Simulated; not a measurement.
# The potential step between two gates: blue phosphorene 3 layers, AB

Two oppositely charged gates put a neutral stack in a displacement field D. The voltage between them is D/ε₀ times an electrical distance, shorter than the real one because the stack screens.

Set-up. Plane waves with PAW datasets (the program's set soft_2), PBE-D3(BJ); isolated slab, charged sheets 5 Å from the outer atoms behind model barriers, atoms held. Voltages count from the uncharged case.

| run | D/ε₀ (V/nm) | step in an electron's potential, upper less lower gate (eV) |
| --- | --- | --- |
| run 1 | −1.810 | −1.731 |
| run 2 | 0.000 | 0.000 |
| run 3 | 0.905 | 0.866 |
| run 4 | 1.810 | 1.731 |
| run 5 | 2.714 | 2.595 |
| run 6 | 3.619 | ? |

Q: Estimate the withheld value from the rows shown.

A least-squares line through the 5 rows shown has slope 0.9563 and intercept 0.0000; no row lies more than 0.001 eV off it. The size of the slope, 0.956 nm, is the electrical distance; the sheets are 2.090 nm apart, and screening reaches beyond the outer atoms. At 3.619 it gives 0.9563 × 3.619 + 0.0000 = 3.461 eV, beyond the rows fitted. Rounding and scatter of the rows alone allow about ±0.001 eV there.

The run itself gives 3.457 eV: a miss of −0.004 eV, or 0.1 % of the value. Screening stays linear to within 1 % over this range.

Caveats: The gates are model sheets, not atoms.

Measured cost of this study's runs, whether or not they are used above (PBE-D3(BJ), P, 6 atoms, cutoff 420 eV), all on 4 threads of Arm Neoverse V1, shared host:

| run | k-mesh | runs | wall time |
| --- | --- | --- | --- |
| cell relaxation | 12×12×1 | 1 | 40 s |
| SCF, bands and DOS | 54×54×1 | 3 | 2.1 to 2.4 min each |
| SCF and bands | 54×54×1 | 3 | 2.1 to 2.3 min each |
